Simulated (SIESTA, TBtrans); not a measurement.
**9 atomic layers of GaAs(001), As-terminated, between Fe(100) leads (relaxed at zero bias, lead layers held): electron transport**

Which level of theory is enough for the transmission of 9 atomic layers of GaAs(001), As-terminated, between Fe(100) leads (relaxed at zero bias, lead layers held)? The current runs along the third cell vector; the first and last atoms are layers of the leads.

Program: SIESTA 5.4.2 and TBtrans 5.4.2. Level of theory: PBE, numerical atomic orbitals (DZP), PseudoDojo norm-conserving files converted to PSML; other levels are named step by step, in the first sound run; inputs show where later runs differ. Results are calculated unless marked as measured.

This is a report of a sequence of runs, with most program output left out.

## (1) The structure

The cell holds 43 atoms: 34 Fe, 5 As and 4 Ga. Its edges and angles: a = 4.002 Å, b = 4.002 Å, c = 37.591 Å, α = 90.0°, β = 90.0°, γ = 90.0°. Regions: left electrode layer, 12 atoms (12 Fe); scattering region, 19 atoms (10 Fe, 5 As and 4 Ga); right electrode layer, 12 atoms (12 Fe). The structure's axis is c.

## (2) Relaxing the channel

Contact distances set the coupling to the leads, so they are relaxed before any transport step; the lead layers are held so that they stay copies of the electrode cell.

File RELAX.fdf:

```
SystemLabel RELAX
NumberOfAtoms 43
NumberOfSpecies 3
%block ChemicalSpeciesLabel
  1 26 Fe
  2 33 As
  3 31 Ga
%endblock ChemicalSpeciesLabel
LatticeConstant 1.0 Ang
%block LatticeVectors
  4.002224 0.000000 0.000000
  0.000000 4.002224 0.000000
  0.000000 0.000000 37.590556
%endblock LatticeVectors
AtomicCoordinatesFormat Ang
%block AtomicCoordinatesAndAtomicSpecies
  0.000000 0.000000 0.707500 1
  2.001112 2.001112 0.707500 1
  2.001112 0.000000 2.122500 1
  0.000000 2.001112 2.122500 1
  0.000000 0.000000 3.537500 1
  2.001112 2.001112 3.537500 1
  2.001112 0.000000 4.952500 1
  0.000000 2.001112 4.952500 1
  0.000000 0.000000 6.367500 1
  2.001112 2.001112 6.367500 1
  2.001112 0.000000 7.782500 1
  0.000000 2.001112 7.782500 1
  0.000000 0.000000 9.197500 1
  2.001112 2.001112 9.197500 1
  2.001112 0.000000 10.612500 1
  0.000000 2.001112 10.612500 1
  0.000000 0.000000 12.256778 2
  2.001112 0.000000 13.714528 3
  2.001112 2.001112 15.172278 2
  0.000000 2.001112 16.630028 3
  0.000000 0.000000 18.087778 2
  2.001112 0.000000 19.545528 3
  2.001112 2.001112 21.003278 2
  0.000000 2.001112 22.461028 3
  0.000000 0.000000 23.918778 2
  2.001112 0.000000 25.563056 1
  0.000000 2.001112 25.563056 1
  0.000000 0.000000 26.978056 1
  2.001112 2.001112 26.978056 1
  2.001112 0.000000 28.393056 1
  0.000000 2.001112 28.393056 1
  0.000000 0.000000 29.808056 1
  2.001112 2.001112 29.808056 1
  2.001112 0.000000 31.223056 1
  0.000000 2.001112 31.223056 1
  0.000000 0.000000 32.638056 1
  2.001112 2.001112 32.638056 1
  2.001112 0.000000 34.053056 1
  0.000000 2.001112 34.053056 1
  0.000000 0.000000 35.468056 1
  2.001112 2.001112 35.468056 1
  2.001112 0.000000 36.883056 1
  0.000000 2.001112 36.883056 1
%endblock AtomicCoordinatesAndAtomicSpecies
%block DM.InitSpin
  1 2.50
  2 2.50
  3 2.50
  4 2.50
  5 2.50
  6 2.50
  7 2.50
  8 2.50
  9 2.50
  10 2.50
  11 2.50
  12 2.50
  13 2.50
  14 2.50
  15 2.50
  16 2.50
  26 2.50
  27 2.50
  28 2.50
  29 2.50
  30 2.50
  31 2.50
  32 2.50
  33 2.50
  34 2.50
  35 2.50
  36 2.50
  37 2.50
  38 2.50
  39 2.50
  40 2.50
  41 2.50
  42 2.50
  43 2.50
%endblock DM.InitSpin
XC.Functional GGA
XC.Authors PBE
PAO.BasisSize DZP
PAO.EnergyShift 0.01 Ry
PAO.SplitNorm 0.15
Mesh.Cutoff 200 Ry
ElectronicTemperature 1200 K
Spin polarized
MaxSCFIterations 100
SCF.MustConverge false
SCF.DM.Tolerance 0.001
SCF.H.Tolerance 0.01 eV
SCF.Mixer.Method Pulay
SCF.Mixer.Weight 0.1
SCF.Mixer.History 8
WriteMullikenPop 1
%block kgrid.MonkhorstPack
  3 0 0 0.0
  0 3 0 0.0
  0 0 1 0.0
%endblock kgrid.MonkhorstPack
MD.TypeOfRun Broyden
MD.Steps 14
MD.MaxForceTol 0.1 eV/Ang
MD.MaxDispl 0.15 Ang
Geometry.Must.Converge false
WriteForces true
WriteMDXmol true
%block Geometry.Constraints
  atom [1 -- 12]
  atom [32 -- 43]
%endblock Geometry.Constraints
```

Launch:

```bash
OMP_NUM_THREADS=1 mpirun -n 4 siesta RELAX.fdf > relax.out
```

Run time: 34 min. Hardware: 4 MPI ranks of Arm Neoverse V2, shared host; peak memory 1.3 GiB.

The steps of the relaxation:

| step | energy less that of the first step (eV) |
| --- | --- |
| 1 | 0.0000 |
| 2 | -0.0743 |
| 3 | -0.2067 |
| 4 | -0.2122 |
| 5 | -0.2351 |
| 6 | -0.2305 |
| 7 | -0.2358 |

The atoms that moved most (Å):

| atom | dx | dy | dz | length |
| --- | --- | --- | --- | --- |
| As17 | 0.000 | 0.000 | -0.153 | 0.153 |
| As25 | 0.000 | 0.000 | 0.152 | 0.152 |
| Fe26 | 0.000 | 0.000 | -0.039 | 0.039 |
| Fe16 | 0.000 | 0.000 | 0.038 | 0.038 |
| Ga24 | 0.000 | 0.000 | -0.032 | 0.032 |
| Ga18 | 0.000 | 0.000 | 0.030 | 0.030 |
| Fe27 | 0.000 | 0.000 | 0.024 | 0.024 |
| Fe15 | 0.000 | 0.000 | -0.021 | 0.021 |

This step gave:

```
free energy                            : -138674.3765 eV
Fermi energy                           : -4.208 eV
orbitals                               : 808
largest force component on a free atom : 0.07265 eV/Å
geometry steps                         : 8
```

Mulliken moment by element, in μB:

| element | atoms | mean | spread (r.m.s.) | least | largest |
| --- | --- | --- | --- | --- | --- |
| Fe | 34 | 2.29 | 0.12 | 2.22 | 2.59 |
| As | 5 | -0.03 | 0.05 | -0.09 | 0.01 |
| Ga | 4 | 0.00 | 0.01 | -0.01 | 0.01 |

The atoms farthest from the mean of their element:

| atom | x, y, z (Å) | Mulliken moment (μB) |
| --- | --- | --- |
| Fe27 | 0.00, 2.00, 25.59 | 2.59 |
| Fe15 | 2.00, 0.00, 10.59 | 2.59 |
| Fe26 | 2.00, 0.00, 25.52 | 2.58 |
| Fe16 | 0.00, 2.00, 10.65 | 2.58 |
| Fe29 | 2.00, 2.00, 26.98 | 2.41 |
| Fe14 | 2.00, 2.00, 9.19 | 2.40 |
| Fe8 | 0.00, 2.00, 4.95 | 2.22 |
| Fe33 | 2.00, 2.00, 29.81 | 2.22 |

The path lists 7 of the run's 8 geometries; the energy of the last one is missing from the table. From the first geometry to the last the energy changes by -0.238 eV.

## (3) One principal layer of the lead

This step: PBE, numerical atomic orbitals (DZP), PseudoDojo norm-conserving files converted to PSML; periodic bulk run (SIESTA 5.4.2).

System of this step: principal layer of the lead. The cell holds 12 atoms: 12 Fe. Cell: a = 4.002 Å, b = 4.002 Å, c = 8.490 Å, α = 90.0°, β = 90.0°, γ = 90.0°. The structure's axis is c.

First the electrode alone: a periodic run of one principal layer, saved for the self-energies. Its Fermi level is the reference for all that follows.

File ELEC.fdf:

```
SystemLabel ELEC
NumberOfAtoms 12
NumberOfSpecies 3
%block ChemicalSpeciesLabel
  1 26 Fe
  2 33 As
  3 31 Ga
%endblock ChemicalSpeciesLabel
LatticeConstant 1.0 Ang
%block LatticeVectors
  4.002224 0.000000 0.000000
  0.000000 4.002224 0.000000
  0.000000 0.000000 8.490000
%endblock LatticeVectors
AtomicCoordinatesFormat Ang
%block AtomicCoordinatesAndAtomicSpecies
  0.000000 0.000000 0.707500 1
  2.001112 2.001112 0.707500 1
  2.001112 0.000000 2.122500 1
  0.000000 2.001112 2.122500 1
  0.000000 0.000000 3.537500 1
  2.001112 2.001112 3.537500 1
  2.001112 0.000000 4.952500 1
  0.000000 2.001112 4.952500 1
  0.000000 0.000000 6.367500 1
  2.001112 2.001112 6.367500 1
  2.001112 0.000000 7.782500 1
  0.000000 2.001112 7.782500 1
%endblock AtomicCoordinatesAndAtomicSpecies
%block DM.InitSpin
  1 2.50
  2 2.50
  3 2.50
  4 2.50
  5 2.50
  6 2.50
  7 2.50
  8 2.50
  9 2.50
  10 2.50
  11 2.50
  12 2.50
%endblock DM.InitSpin
XC.Functional GGA
XC.Authors PBE
PAO.BasisSize DZP
PAO.EnergyShift 0.01 Ry
PAO.SplitNorm 0.15
Mesh.Cutoff 300 Ry
ElectronicTemperature 300 K
Spin polarized
MaxSCFIterations 200
SCF.MustConverge true
SCF.DM.Tolerance 0.0001
SCF.H.Tolerance 0.001 eV
SCF.Mixer.Method Pulay
SCF.Mixer.Weight 0.05
SCF.Mixer.History 10
WriteMullikenPop 1
%block kgrid.MonkhorstPack
  6 0 0 0.0
  0 6 0 0.0
  0 0 12 0.0
%endblock kgrid.MonkhorstPack
Diag.ParallelOverK true
TS.HS.Save true
TS.DE.Save true
```

Launch:

```bash
OMP_NUM_THREADS=1 mpirun -n 4 siesta ELEC.fdf > periodic.lead.out
```

Wall time 86 s (4 MPI ranks); peak memory 0.96 GiB.

Numbers from this step:

| Item | Value |
| --- | --- |
| free energy | -40915.9490 eV |
| Fermi energy | -4.727 eV |
| orbitals | 228 |
| largest coupling past the next principal layer | 0 eV |

Mulliken moment by atom:

| atom | Mulliken moment (μB) |
| --- | --- |
| Fe1 | 2.22 |
| Fe2 | 2.22 |
| Fe3 | 2.22 |
| Fe4 | 2.22 |
| Fe5 | 2.22 |
| Fe6 | 2.22 |
| Fe7 | 2.22 |
| Fe8 | 2.22 |
| Fe9 | 2.22 |
| Fe10 | 2.22 |
| Fe11 | 2.22 |
| Fe12 | 2.22 |

SIESTA lists orbital radii in bohr. The longest on the lead's atoms, 6.58 bohr, is 3.48 Å, so two such orbitals overlap up to 6.96 Å; the nearest atoms of layers two apart are 10.11 Å apart. The projectors of the pseudopotentials let the Hamiltonian reach a little farther than the overlap.

The open system couples each principal layer to its neighbours alone. The stored Hamiltonian has no element past the next layer.

## (4) The junction at zero bias, case PBE, DZP, periodic

This step: PBE, numerical atomic orbitals (DZP), PseudoDojo norm-conserving files converted to PSML; periodic run of the junction (SIESTA 5.4.2).

System of this step: 9 atomic layers of GaAs(001), As-terminated, between Fe(100) leads as built, then relaxed. The cell holds 43 atoms: 34 Fe, 5 As and 4 Ga. Its edges and angles: a = 4.002 Å, b = 4.002 Å, c = 37.591 Å, α = 90.0°, β = 90.0°, γ = 90.0°. Regions: left electrode layer, 12 atoms (12 Fe); scattering region, 19 atoms (10 Fe, 5 As and 4 Ga); right electrode layer, 12 atoms (12 Fe). The structure's axis is c.

The junction runs as a periodic cell, and its Hamiltonian is saved for the transmission.

File DEV.fdf:

```
SystemLabel DEV
NumberOfAtoms 43
NumberOfSpecies 3
%block ChemicalSpeciesLabel
  1 26 Fe
  2 33 As
  3 31 Ga
%endblock ChemicalSpeciesLabel
LatticeConstant 1.0 Ang
%block LatticeVectors
  4.002224 0.000000 0.000000
  0.000000 4.002224 0.000000
  0.000000 0.000000 37.590556
%endblock LatticeVectors
AtomicCoordinatesFormat Ang
%block AtomicCoordinatesAndAtomicSpecies
  0.000000 0.000000 0.707500 1
  2.001112 2.001112 0.707500 1
  2.001112 0.000000 2.122500 1
  0.000000 2.001112 2.122500 1
  0.000000 0.000000 3.537500 1
  2.001112 2.001112 3.537500 1
  2.001112 0.000000 4.952500 1
  0.000000 2.001112 4.952500 1
  0.000000 0.000000 6.367500 1
  2.001112 2.001112 6.367500 1
  2.001112 0.000000 7.782500 1
  0.000000 2.001112 7.782500 1
  0.000000 0.000000 9.190202 1
  2.001112 2.001112 9.193229 1
  2.001112 0.000000 10.591486 1
  -0.000000 2.001112 10.650423 1
  -0.000000 -0.000000 12.103911 2
  2.001112 -0.000000 13.744957 3
  2.001112 2.001112 15.181473 2
  0.000000 2.001112 16.645502 3
  0.000000 0.000000 18.087109 2
  2.001112 -0.000000 19.529353 3
  2.001112 2.001112 20.993646 2
  -0.000000 2.001112 22.429507 3
  0.000000 -0.000000 24.070881 2
  2.001112 -0.000000 25.523744 1
  -0.000000 2.001112 25.587549 1
  0.000000 0.000000 26.986233 1
  2.001112 2.001112 26.983253 1
  2.001112 0.000000 28.398879 1
  -0.000000 2.001112 28.404303 1
  0.000000 0.000000 29.808056 1
  2.001112 2.001112 29.808056 1
  2.001112 0.000000 31.223056 1
  0.000000 2.001112 31.223056 1
  0.000000 0.000000 32.638056 1
  2.001112 2.001112 32.638056 1
  2.001112 0.000000 34.053056 1
  0.000000 2.001112 34.053056 1
  0.000000 0.000000 35.468056 1
  2.001112 2.001112 35.468056 1
  2.001112 0.000000 36.883056 1
  0.000000 2.001112 36.883056 1
%endblock AtomicCoordinatesAndAtomicSpecies
%block DM.InitSpin
  1 2.50
  2 2.50
  3 2.50
  4 2.50
  5 2.50
  6 2.50
  7 2.50
  8 2.50
  9 2.50
  10 2.50
  11 2.50
  12 2.50
  13 2.50
  14 2.50
  15 2.50
  16 2.50
  26 2.50
  27 2.50
  28 2.50
  29 2.50
  30 2.50
  31 2.50
  32 2.50
  33 2.50
  34 2.50
  35 2.50
  36 2.50
  37 2.50
  38 2.50
  39 2.50
  40 2.50
  41 2.50
  42 2.50
  43 2.50
%endblock DM.InitSpin
XC.Functional GGA
XC.Authors PBE
PAO.BasisSize DZP
PAO.EnergyShift 0.01 Ry
PAO.SplitNorm 0.15
Mesh.Cutoff 300 Ry
ElectronicTemperature 300 K
Spin polarized
MaxSCFIterations 200
SCF.MustConverge true
SCF.DM.Tolerance 0.0001
SCF.H.Tolerance 0.001 eV
SCF.Mixer.Method Pulay
SCF.Mixer.Weight 0.05
SCF.Mixer.History 10
WriteMullikenPop 1
%block kgrid.MonkhorstPack
  6 0 0 0.0
  0 6 0 0.0
  0 0 2 0.0
%endblock kgrid.MonkhorstPack
%block TS.Elecs
  Left
  Right
%endblock TS.Elecs
%block TS.Elec.Left
  HS ELEC.TSHS
  DM-init bulk
  chemical-potential Left
  semi-inf-direction -A3
  electrode-position 1
  bulk true
  Eta 0.0001 eV
  Out-of-core true
  tbt.Out-of-core false
%endblock TS.Elec.Left
%block TS.Elec.Right
  HS ELEC.TSHS
  DM-init bulk
  chemical-potential Right
  semi-inf-direction +A3
  electrode-position end -1
  bulk true
  Eta 0.0001 eV
  Out-of-core true
  tbt.Out-of-core false
%endblock TS.Elec.Right
%block TS.ChemPots
  Left
  Right
%endblock TS.ChemPots
%block TS.ChemPot.Left
  mu V/2
  contour.eq
    begin
      C-Left
      T-Left
    end
%endblock TS.ChemPot.Left
%block TS.Contour.C-Left
  part circle
  from -110.0 eV + V/2 to -10 kT + V/2
  points 40
  method g-legendre
%endblock TS.Contour.C-Left
%block TS.Contour.T-Left
  part tail
  from prev to inf
  points 10
  method g-fermi
%endblock TS.Contour.T-Left
%block TS.ChemPot.Right
  mu -V/2
  contour.eq
    begin
      C-Right
      T-Right
    end
%endblock TS.ChemPot.Right
%block TS.Contour.C-Right
  part circle
  from -110.0 eV - V/2 to -10 kT - V/2
  points 40
  method g-legendre
%endblock TS.Contour.C-Right
%block TS.Contour.T-Right
  part tail
  from prev to inf
  points 10
  method g-fermi
%endblock TS.Contour.T-Right
TS.Elecs.Neglect.Principal true
TS.Contours.Eq.Pole 2.5 eV
%block TS.Contours.nEq
  neq
%endblock TS.Contours.nEq
%block TS.Contour.nEq.neq
  part line
  from -|V|/2 - 5 kT to |V|/2 + 5 kT
  delta 0.02 eV
  method mid-rule
%endblock TS.Contour.nEq.neq
Diag.ParallelOverK true
SaveElectrostaticPotential true
DM.UseSaveDM true
SolutionMethod diagon
TS.HS.Save true
```

Launch:

```bash
OMP_NUM_THREADS=1 mpirun -n 4 siesta DEV.fdf > periodic.scf0.out
```

It took 46 min on 4 MPI ranks; peak memory 1.9 GiB.

Numbers from this step:

| Property | Result |
| --- | --- |
| free energy | -138673.5622 eV |
| Fermi energy | -4.206 eV |
| orbitals | 808 |

Mulliken moment by element, in μB:

| element | atoms | mean | spread (r.m.s.) | least | largest |
| --- | --- | --- | --- | --- | --- |
| Fe | 34 | 2.28 | 0.11 | 2.20 | 2.58 |
| As | 5 | -0.03 | 0.06 | -0.11 | 0.02 |
| Ga | 4 | 0.00 | 0.01 | -0.01 | 0.01 |

The atoms farthest from the mean of their element:

| atom | x, y, z (Å) | Mulliken moment (μB) |
| --- | --- | --- |
| Fe15 | 2.00, 0.00, 10.59 | 2.58 |
| Fe27 | 0.00, 2.00, 25.59 | 2.58 |
| Fe26 | 2.00, 0.00, 25.52 | 2.53 |
| Fe16 | 0.00, 2.00, 10.65 | 2.52 |
| Fe29 | 2.00, 2.00, 26.98 | 2.40 |
| Fe14 | 2.00, 2.00, 9.19 | 2.39 |
| Fe41 | 2.00, 2.00, 35.47 | 2.20 |
| Fe2 | 2.00, 2.00, 0.71 | 2.20 |

This run is periodic; the leads' self-energies come in only at the next step. The largest force on an atom between the electrode layers is 0.33 eV/Å.

(Part 1 of 3 ends here.)

[Logs are printed without paths, hosts, clocks, repeated set-up lines and the standing remarks that a program may print on its own settings, such as how far it seeks lower states.]

[Hosts, paths, dates, database ids (printed as entryN), source tags and the programs' standing remarks are cut or masked in the printed files.]
